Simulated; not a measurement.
# Effective band structure of Ce3NO2 (O on 67 % of the N sites, one arrangement), part 2 of 3

How much of the parent's band structure survives the second element in Ce3NO2 (O on 67 % of the N sites, one arrangement)? Spin–orbit coupling is left out of the bands unless a step names it.

DFT, PBE+U, plane-wave PAW, default files, scalar-relativistic.

So far: The starting structure; Relaxing the atoms.

The structure was built from a prototype and need not be the compound's stable phase.

In doubt: a part-filled 4f shell, where there is one, can sit in one of many states, so energies may not be the lowest and differences between runs may mislead; derivatives with an open 4f shell can jump between states, which bears on forces and vibrations.

### 3. Effective bands

The supercell folds the bands of 6 small cells together. Projecting each state on the small cell's wave vectors undoes that and gives the initial-state part of what angle-resolved photoemission maps, without matrix elements.

Input file input.yaml:

```yaml
crystal:
  lattice:
    - [2.4887310816, -2.4887310816, -4.9774621633]
    - [2.4887310816, 4.9774621633, 2.4887310816]
    - [2.4887310816, -2.4887310816, 4.9774621633]
  atoms:
    - { symbol: Ce, position: [0.6674982957, 0.3355677517, -0.0040282822], spin: 1.0 }
    - { symbol: Ce, position: [0.502692072, 0.0, 0.5013618827], spin: 1.0 }
    - { symbol: Ce, position: [0.8325017043, 0.6644322483, 0.5040282822], spin: 1.0 }
    - { symbol: Ce, position: [-0.002692072, 0.0, -0.0013618827], spin: 1.0 }
    - { symbol: Ce, position: [0.331930544, 0.6644322483, -0.0040282822], spin: 1.0 }
    - { symbol: Ce, position: [0.168069456, 0.3355677517, 0.5040282822], spin: 1.0 }
    - { symbol: O, position: [0.75, 0.0, 0.25] }
    - { symbol: "N", position: [0.5840449493, 0.6680898986, 0.75] }
    - { symbol: "N", position: [0.9159550507, 0.3319101014, 0.75] }
    - { symbol: O, position: [0.0793439755, 0.658687951, 0.25] }
    - { symbol: O, position: [0.4206560245, 0.341312049, 0.25] }
    - { symbol: O, position: [0.25, 0.0, 0.75] }
magnetization:
  spin_polarized: true
kpoints:
  mp_grid: { grid: [6, 6, 6] }
scf:
  occupations: { method: fermi_dirac, width: 0.05 }
  n_extra_bands: 14
hamiltonian:
  xc: pbe
  pseudopotentials: { kind: paw }
  hubbard: [{ species: Ce, l: f, u_eff: 5 }]
output:
  forces: true
  stress: true
  efg: { contact_densities: true }
  dos:
    projected: true
    de: 0.05
    e_range: [-30, 12]
    method: { smearing: { sigma: 0.1, scheme: gaussian } }
  eigenstates:
    kpoints:
      - [0.0, 0.0, 0.0]
      - [-0.05, 0.1, -0.05]
      - [-0.1, 0.2, -0.1]
      - [-0.15, 0.3, -0.15]
      - [-0.2, 0.4, -0.2]
      - [-0.25, 0.5, -0.25]
      # [... 33 more points ...]
      - [-0.375, 0.125, -0.375]
      - [-0.4375, 0.0625, -0.4375]
    e_range: [-9.0, 4.0]
    unfold: { supercell_matrix: [[-2, 0, 1], [1, 0, 1], [0, 2, -1]] }
  write_density: true
  write_potential: true
  elf: true
  volumetric_format: npy
```

Started as:

```console
> dft run input.yaml --threads 8 --pin off --max-ram 12288MiB --backend cpu --events-out ev --progress --plain --runs-dir out
```

Numbers of over 12 decimals in the logs are rounded to 6 here.

What it wrote:

```text
[...]
Ce: output.efg is read without spin–orbit coupling, which moves field gradients at and beside such atoms by some per cent and up to a factor of two; PAW files take it under magnetization.noncollinear and magnetization.spin_orbit
[...]
Crystal: 12 atoms, lattice volume = 184.976 Å³
Basis set: ecut = 420 eV, 3647 PW (Γ), exchange–correlation on 90×90×90 points (8 copies of the dense FFT grid, shifted against one another)
Bands: 109, of which v1, the nominal top of the filled ones, is band 53 counted from 1 (52 counted from 0)
Symmetry: 4 space group operations
[...]
k-points: 68 of 216
[...]
SCF iter   1: F=—  HF=-42513.133981 eV  |F-HF|=—  |Δ(HF+E_count)|=         —  Δρ=1.18e-1 (↑6.07e-2 ↓1.18e-1)  dr2=3.65e1  dr2_m=2.70e0  M=5.603 μB ∫|m|=5.746 μB  β_m=0.30  ethr=3.10e-3  ⟨swp⟩=5.5  Hψ=55657  notcnv=0  defer=1186
[...]
SCF iter   9: F=—  HF=-42503.177146 eV  |F-HF|=—  |Δ(HF+E_count)|=   3.13e-4  Δρ=1.67e-4 (↑1.51e-4 ↓1.67e-4)  dr2=1.27e-4  dr2_m=1.10e-5  M=6.063 μB ∫|m|=6.340 μB  β_m=0.88  ethr=4.43e-7  ⟨swp⟩=2.0  Hψ=23229  notcnv=0
Bands: 67, of which v1, the nominal top of the filled ones, is band 53 counted from 1 (52 counted from 0)
[...]
SCF iter   1: F=—  HF=-42492.611881 eV  |F-HF|=—  |Δ(HF+E_count)|=         —  Δρ=3.08e-2 (↑3.08e-2 ↓1.72e-2)  dr2=1.21e0  dr2_m=7.91e-1  M=0.409 μB ∫|m|=7.550 μB  ethr=9.43e-7  ⟨swp⟩=10.0  Hψ=72423  notcnv=0  defer=91
[...]
SCF iter  48: F=-42503.774319 eV  HF=-42503.774319 eV  |F-HF|=1.11e-8  |Δ(HF+E_count)|=   3.20e-7  Δρ=3.05e-6 (↑3.05e-6 ↓1.82e-6)  dr2=2.61e-8  dr2_m=2.85e-9  M=5.961 μB ∫|m|=6.373 μB  ethr=5.93e-11  ⟨swp⟩=12.8  Hψ=78847  notcnv=0
SCF 1 converged in 48 iterations: F = -42503.774319 eV  dr2 = 2.61e-8
[...]
NSCF: frozen V_eff on 41 k-points
SCF converged after 57 iterations (9 of them in the search for the orbital order of the open f shells)
Magnetization: 5.9606 μB (55.9803 up, 50.0197 down)
Absolute magnetization: 6.2664 μB (∫|ρ↑−ρ↓|, with the PAW one-centre terms)
[...]
Per-site moments (μB) at R_I (Å): [(0.913553, 1.015532), (0.915651, 1.020254), (0.913553, 1.015532), (0.915651, 1.020254), (0.913553, 1.015532), (0.913553, 1.015532), (-0.013710, 1.023887), (-0.024668, 1.018967), (-0.024668, 1.018967), (-0.013574, 1.015532), (-0.013574, 1.015532), (-0.013056, 1.025673)]
Free energy (F): -42503.774319 eV
[...]
Internal energy: -42503.741596 eV  (E = F + TS)
E sigma→0 (E₀):  -42503.757958 eV
Entropy (-TS):   -0.032723 eV (-2.727 meV/atom)
Fermi energy:    16.837129 eV
[...]
--- Forces (eV/Å), atoms counted from 1 ---
  atom   1  Ce     0.00085427    -0.01191914     0.00351178
  atom   2  Ce     0.03044014    -0.03044014    -0.00338714
  atom   3  Ce    -0.00085427     0.01191914    -0.00351178
  atom   4  Ce    -0.03044014     0.03044014     0.00338714
  atom   5  Ce     0.01191914    -0.00085427     0.00351178
  atom   6  Ce    -0.01191914     0.00085427    -0.00351178
  atom   7  O      0.00000000    -0.00000000     0.00000000
  atom   8  N      0.01131083     0.01131083    -0.00000000
  atom   9  N     -0.01131083    -0.01131083     0.00000000
  atom  10  O      0.02971149     0.02971149    -0.00000000
  atom  11  O     -0.02971149    -0.02971149     0.00000000
  atom  12  O      0.00000000     0.00000000    -0.00000000
  max |Σ_I F_I| component: 3.47e-18 eV/Å
--- Stress (GPa, compression-positive) ---
       17.301251       0.006953       0.032048
        0.006953      17.301251      -0.032048
        0.032058      -0.032058      17.417806
  P = ⅓ Tr σ = 17.3401 GPa (173.401 kbar)
--- PAW observables at the nuclei: V_zz in 10²¹ V/m², potentials from the cell's mean, atoms counted from 1 ---
  atom   1  Ce V_zz =    +6.184549   η = 0.2481   by run symmetry: allowed
            electrostatic potential = -10142.204279 V   contact ρ = 2443349.116481 e/Å³   contact ρ_s (e/Å³): all electrons +0.414859, valence +12.541479
  atom   2  Ce V_zz =    +6.380711   η = 0.2498   by run symmetry: allowed
[...]
atom   3  Ce V_zz =    +6.184549   η = 0.2481   by run symmetry: allowed
[...]
atom   4  Ce V_zz =    +6.380711   η = 0.2498   by run symmetry: allowed
[...]
atom   5  Ce V_zz =    +6.184549   η = 0.2481   by run symmetry: allowed
[...]
atom   6  Ce V_zz =    +6.184549   η = 0.2481   by run symmetry: allowed
[...]
atom   7  O  V_zz =    +0.220828   η = 0.2779   by run symmetry: allowed
[...]
atom   8  N  V_zz =    -0.086648   η = 0.8380   by run symmetry: allowed
[...]
atom   9  N  V_zz =    -0.086648   η = 0.8380   by run symmetry: allowed
[...]
atom  10  O  V_zz =    -0.150469   η = 0.8736   by run symmetry: allowed
[...]
atom  11  O  V_zz =    -0.150469   η = 0.8736   by run symmetry: allowed
[...]
atom  12  O  V_zz =    +0.279395   η = 0.4849   by run symmetry: allowed
[...]
--- Band table (eV; the first three rows and the last of 136) ---
  k-point 0 ↑: bands = [... 49 lower, 14.6583, 14.8173, 14.8227, 14.8525, 14.8770, 17.4566, 17.4649, 17.7362, ... 10 higher]
  k-point 1 ↑: bands = [... 49 lower, 14.6074, 14.8125, 14.8267, 14.8579, 14.8674, 17.4599, 17.5961, 17.7018, ... 10 higher]
  k-point 2 ↑: bands = [... 49 lower, 14.4660, 14.8098, 14.8276, 14.8552, 14.8664, 17.3898, 17.5370, 17.8909, ... 10 higher]
  k-point 67 ↓: bands = [... 49 lower, 16.3208, 17.1848, 17.5661, 17.6041, 17.7099, 18.9898, 19.2833, 19.3789, ... 10 higher]
Occupation matrices written to <dir>
```

Run time: 11 min. Hardware: 8 threads of Arm Neoverse N1, shared host; peak memory 3.1 GiB.

In the SCF lines HF is the Harris–Foulkes energy and dr2 the Hartree energy of the density residual, in eV; the loop may stop once dr2 is under the threshold and the program's other checks hold. Hψ counts applications of the Hamiltonian.

Numbers from this step:

```yaml
free_energy: -42503.7743 eV
energy_at_zero_smearing: -42503.7580 eV
smearing_term_ts: 0.03272 eV
fermi_energy: 16.84 eV
magnetization: 5.961 μB
absolute_magnetization: 6.266 μB
symmetry_operations: 4
pressure: 17.34 GPa
zero_of_energy: Fermi level
share_of_occupied_states_in_no_projected_shell: 0.0019 of the occupied states in the window
dos_at_the_fermi_level: 4.045 states/eV/cell
```

A(k,E), total, spin up over k along the path and E. Zero: Fermi level.

Values in eV⁻¹, 12 rows by 16 columns, each cell a mean:
```
1.5 1.0 0.0 0.0 0.0 0.1 1.2 1.0 1.5 1.4 2.1 0.7 0.3 1.3 0.4 0.0
2.3 0.3 0.0 0.0 0.0 0.2 0.3 0.8 1.8 2.6 0.6 0.0 0.0 0.6 1.1 0.0
0.1 0.8 0.1 0.0 0.0 0.7 0.0 0.0 0.1 0.1 0.0 0.0 0.0 0.0 0.4 0.0
0.0 0.1 0.8 0.1 0.4 0.3 0.1 0.0 0.0 0.0 0.0 0.0 0.0 0.1 0.2 0.3
0.2 0.2 0.4 1.7 2.0 1.1 1.0 0.7 0.2 0.1 0.3 0.9 1.0 1.0 1.1 1.9
2.4 2.1 2.3 2.4 1.7 1.1 0.9 1.1 2.0 2.4 1.4 0.5 0.3 0.9 1.4 1.9
0.4 0.3 0.3 0.2 0.2 0.3 0.2 0.2 0.4 0.4 0.4 0.1 0.0 0.2 0.2 0.2
1.0 0.7 0.9 0.6 0.8 1.1 0.5 0.6 1.1 1.0 1.0 0.2 0.3 0.9 0.6 0.7
0.4 0.9 0.5 0.2 0.2 0.5 1.5 1.6 0.6 0.3 1.2 1.9 1.7 1.1 0.8 0.2
0.0 0.1 0.0 0.0 0.0 0.0 0.2 0.2 0.0 0.0 0.1 0.8 0.9 0.1 0.0 0.0
0.0 0.0 0.0 0.0 0.0 0.0 0.0 0.0 0.0 0.0 0.0 0.0 0.0 0.0 0.0 0.0
0.0 0.0 0.0 0.0 0.0 0.0 0.0 0.0 0.0 0.0 0.0 0.0 0.0 0.0 0.0 0.0
```
Columns: k along the path (Å⁻¹) from 0 to 5.66 (not evenly spaced); rows upwards: E (eV) from -8.7 to 1.99.

A(k,E), total, spin dn over k along the path and E. Zero: Fermi level.

Values in eV⁻¹, 12 rows by 16 columns, each cell a mean:
```
2.25 0.42 0.04 0.02 0.03 0.08 1.07 0.58 1.75 2.18 1.36 0.65 0.11 1.55 0.47 0.02
1.42 0.17 0.02 0.02 0.02 0.23 0.31 0.94 1.18 1.46 0.83 0.05 0.03 0.23 0.76 0.02
0.08 0.69 0.04 0.03 0.04 0.71 0.03 0.05 0.06 0.06 0.05 0.02 0.02 0.03 0.38 0.05
0.03 0.28 0.55 0.06 0.42 0.14 0.02 0.02 0.03 0.03 0.03 0.02 0.01 0.02 0.12 0.31
0.08 0.09 0.62 1.37 1.06 0.22 0.13 0.10 0.08 0.07 0.04 0.05 0.06 0.05 0.17 1.24
1.44 1.19 1.45 1.80 1.55 1.07 0.74 0.67 1.11 1.45 0.64 0.30 0.27 0.91 1.40 1.58
0.41 0.34 0.35 0.26 0.21 0.29 0.24 0.23 0.38 0.37 0.29 0.05 0.04 0.15 0.23 0.25
0.90 0.70 0.83 0.58 0.76 1.14 0.48 0.49 1.06 0.97 1.05 0.22 0.29 0.93 0.61 0.66
0.36 0.90 0.49 0.18 0.24 0.50 1.54 1.61 0.59 0.34 1.19 1.93 1.81 1.12 0.79 0.22
0.03 0.06 0.03 0.03 0.03 0.04 0.15 0.19 0.04 0.03 0.08 0.71 0.82 0.10 0.05 0.03
0.01 0.01 0.01 0.01 0.01 0.01 0.02 0.02 0.01 0.01 0.01 0.03 0.04 0.02 0.01 0.01
0.01 0.01 0.01 0.00 0.00 0.01 0.01 0.01 0.01 0.01 0.01 0.01 0.01 0.01 0.01 0.00
```
Columns: k along the path (Å⁻¹) from 0 to 5.66 (not evenly spaced); rows upwards: E (eV) from -8.7 to 1.99.

Peaks of A(k,E) at the labelled points: for each region the eleven nearest the zero at most, each over 6 % of that point's highest, and the highest may be left out; weight and spread sum the levels within three half widths or 0.3 eV, so near peaks share levels. Peaks of the spectral function, the first 40 of 53 rows:

```
point  weight on  E (eV)  A (1/eV)  weight near the peak  rms spread of levels (eV)
    Γ      total   -5.28     1.267                 0.597                      0.141
    Γ      total   -5.22     1.265                 0.406                      0.062
    Γ      total    -4.5     4.736                 2.035                      0.137
    Γ      total   -4.24     3.466                 1.739                      0.133
    Γ      total   -2.98     7.595                 4.208                      0.119
    Γ      total    -2.8     7.903                 3.622                      0.102
    Γ      total     0.9     13.14                 5.986                       0.12
    Γ      total    1.14     13.05                 5.993                       0.12
    Γ      total    1.68     4.668                 1.936                      0.116
    Γ      total    1.88      4.45                 1.907                      0.108
    X      total   -5.52     0.657                 0.233                      0.087
    X      total   -5.36     0.589                 0.326                      0.182
    X      total   -5.08     0.561                 0.193                      0.136
    X      total    -4.7     1.811                 0.721                      0.072
    X      total   -4.58     2.011                 0.979                      0.167
    X      total   -4.26     2.033                 0.523                      0.029
    X      total   -2.74     7.664                  4.05                      0.138
    X      total   -2.44     9.336                 4.903                      0.165
    X      total   -2.22     5.899                 4.211                      0.202
    X      total   -1.94     4.537                 2.028                      0.137
    U      total   -4.56     3.824                  1.09                       0.04
    U      total   -3.44     2.171                 0.785                       0.09
    U      total   -3.04     2.618                 0.837                      0.123
    U      total   -2.62     4.545                 1.469                      0.075
    U      total   -1.94     3.814                 0.979                      0.019
    U      total    -0.5     4.232                 1.889                      0.112
    U      total   -0.28     4.216                 1.889                      0.112
    U      total     0.7     0.325                 0.076                      0.041
    K      total   -4.54     3.022                 1.038                      0.123
    K      total   -4.26     2.109                  0.97                       0.14
    K      total    -3.2     3.713                 1.073                      0.084
    K      total   -2.86     1.797                 0.994                      0.142
    K      total   -2.52     4.042                 1.295                      0.073
    K      total   -1.94     3.906                  1.01                      0.035
    K      total   -0.48     4.279                 1.935                      0.118
    K      total   -0.24      4.25                 1.935                      0.118
    L      total    -5.9     8.113                  2.45                      0.042
    L      total   -5.52     3.462                 1.088                      0.084
    L      total   -5.38     2.356                 1.128                      0.107
    L      total   -4.58     0.564                 0.174                      0.091
```

The DOS has structure finer than the step of the table below, so its rows give means over 1 eV, whole bins alone (the curve runs from -23.0 to 1.73 eV). Peaks (eV: height): total -20.7: 15.3, -17.1: 21.9, -5.3: 24.2, -3.0: 17.7; O 2p -5.9: 9.63, -5.3: 17.1, -4.6: 11.5; Ce 5d -5.3: 4.36, -3.0: 4.05, 0.9: 4.72, 1.5: 4.12; N 2p -3.0: 9.75; Ce 4f -2.1: 11.3.

DOS against E, zero at the Fermi level; means over each step; 7 of 10 lines; values in states/eV/cell:

```
E (eV)    total     O 2p    Ce 5d     N 2p    Ce 4f     N 2s    Ce 6p
   -22   1.3e-4        0   6.1e-6        0        0        0        0
   -21     5.69   0.0145    0.571   0.0156   0.0190   0.0263        0
   -20     2.31  0.00664    0.257  0.00557  0.00531   0.0136        0
   -19     3.36   0.0742    0.179   0.0215  0.00322    0.320        0
   -18     7.84    0.224    0.337    0.128  0.00725    0.143        0
   -17     18.0    0.264    0.308    0.158   0.0166   0.0247        0
   -16     6.77   0.0355    0.109   0.0249   0.0154  0.00880        0
   -15   6.1e-4        0   5.2e-6        0        0        0        0
   -14        0        0        0        0        0        0        0
   -13     1.82   0.0170    0.283   4.1e-4   0.0160     1.07    0.365
   -12     2.18   0.0150    0.265   5.2e-4   0.0190     1.28    0.462
   -11        0        0        0        0        0        0        0
   -10        0        0        0        0        0        0        0
    -9        0        0        0        0        0        0        0
    -8        0        0        0        0        0        0        0
    -7  0.00561  0.00302  0.00162   2.2e-4        0        0   1.5e-5
    -6     7.31     4.90     1.56    0.188   0.0658   0.0101    0.105
    -5     14.7     10.6     2.35    0.494    0.222   0.0675    0.519
    -4     2.25     1.60    0.252    0.168   0.0572  0.00371    0.126
    -3     12.4     1.20     2.68     6.33     1.18  0.00435    0.629
    -2     5.92    0.133    0.626    0.315     4.79   2.3e-4   0.0313
    -1     1.89   0.0933     1.46   0.0820    0.227   1.1e-4  0.00423
     0     3.39    0.186     2.63    0.128    0.381   1.2e-4   0.0172
     1     5.27    0.314     3.72    0.215    0.856   8.8e-4   0.0366
```

Sums over each group's atoms; a table of it gives point samples, which can step over narrow peaks. DOS of the group against E, zero at the Fermi level; 7 of 18 lines; values in states/eV:

```
E (eV)  O10: O 2p  Ce1: Ce 5d  N8: N 2p  Ce1: Ce 4f  O7: O 2p  O12: O 2p  Ce2: Ce 5d
   -22          0           0         0           0         0          0           0
   -21    0.00748       0.255   0.00764      0.0120   0.00333    0.00255       0.115
   -20    0.00169      0.0810   0.00226     0.00120    7.4e-4     4.6e-4      0.0399
   -19     0.0422       0.123    0.0179     0.00181    0.0216    0.00848      0.0587
   -18      0.105       0.234     0.127     0.00389    0.0539     0.0603       0.110
   -17      0.141       0.205     0.168      0.0118    0.0707     0.0712       0.106
   -16     0.0157      0.0845    0.0223      0.0142   0.00565     0.0117      0.0392
   -15          0           0         0           0         0          0           0
   -14          0           0         0           0         0          0           0
   -13     6.1e-5     0.00101         0      4.2e-5    3.4e-5          0      4.4e-4
   -12     1.5e-4     0.00344    1.1e-5      3.0e-4    9.9e-5     2.4e-5     0.00159
   -11          0           0         0           0         0          0           0
   -10          0           0         0           0         0          0           0
    -9          0           0         0           0         0          0           0
    -8          0           0         0           0         0          0           0
    -7          0           0         0           0         0          0           0
    -6       2.52        1.41     0.150      0.0479     0.963       3.25       0.784
    -5       5.40        1.26     0.225      0.0966      2.45      0.556       0.510
    -4    0.00143      0.0138   0.00207     0.00168    0.0884     0.0803      6.1e-4
    -3       1.07        2.59      9.28       0.496     0.512     0.0751        1.28
    -2     0.0425       0.349     0.140        5.55    0.0202    0.00950       0.182
    -1     0.0562        1.10    0.0934       0.159    0.0273     0.0186       0.575
     0      0.108        1.92     0.140       0.283    0.0546     0.0407        1.00
     1      0.177        2.67     0.256       0.642    0.0935     0.0952        1.44
```

Simulated valence spectra by photon energy, shown to 13 eV, since a deeper line would dwarf them at some energies; the 100 % can be that line's tail at the edge; this run's widths, added to any smearing of the DOS itself: Gaussian 0.6 eV, Lorentzian 0.1 eV plus 0.08 an eV of depth. The intensity by binding energy, zero at the Fermi level; values in % of the maximum within 13 eV:

```
binding energy (eV)  21.2 eV  40.8 eV  60 eV  1486.7 eV  5950 eV
               -1.0     1.23     1.16   1.28       1.98     5.80
               -0.5     3.25     2.18   2.25       4.37     10.0
                0.0     17.4     8.43   7.71       20.6     39.2
                0.5     23.0     11.3   10.5       27.4     50.6
                1.0     20.3     11.3   12.0       26.3     45.2
                1.5     16.1     15.6   25.0       36.9     40.1
                2.0     21.8     38.5   74.8       91.4     60.3
                2.5     52.9     59.1   84.0       84.5     73.2
                3.0     88.1     73.8   74.6       56.4     84.4
                3.5     52.8     43.6   41.6       28.5     51.9
                4.0     33.4     32.9   33.2       15.7     30.4
                4.5     62.4     65.2   66.3       24.6     46.0
                5.0     91.5     93.0   93.5       36.6     70.2
                5.5     94.3     93.3   92.9       39.5     79.7
                6.0     58.2     56.6   56.0       26.3     58.2
                6.5     23.2     22.6   22.3       12.2     31.7
                7.0     8.65     8.77   8.65       6.22     20.4
                7.5     4.46     4.81   4.72       4.69     18.3
                8.0     2.81     3.27   3.18       4.31     18.7
                8.5     1.97     2.52   2.42       4.34     20.0
                9.0     1.46     2.13   2.01       4.61     22.1
                9.5     1.13     1.93   1.81       5.08     24.8
               10.0    0.908     1.89   1.76       5.81     28.5
               10.5    0.745     2.00   1.88       6.91     33.5
               11.0    0.623     2.36   2.30       8.75     40.7
               11.5        -     3.28   3.42       12.3     52.6
               12.0        -     5.36   6.03       19.6     73.8
               12.5        -     7.12   8.15       26.1     95.2
```

(Continued in part 3 of 3.)

[Logs are printed without paths, hosts, clocks, repeated set-up lines and the standing remarks that a program may print on its own settings, such as how far it seeks lower states.]

[Hosts, paths, dates, database ids (printed as entryN), source tags and the programs' standing remarks are cut or masked in the printed files.]

[Maps of the electrostatic potential energy from the program leave out the sawtooth potential of an applied field or a dipole correction, so their vacuum need not be flat; work functions include it.]
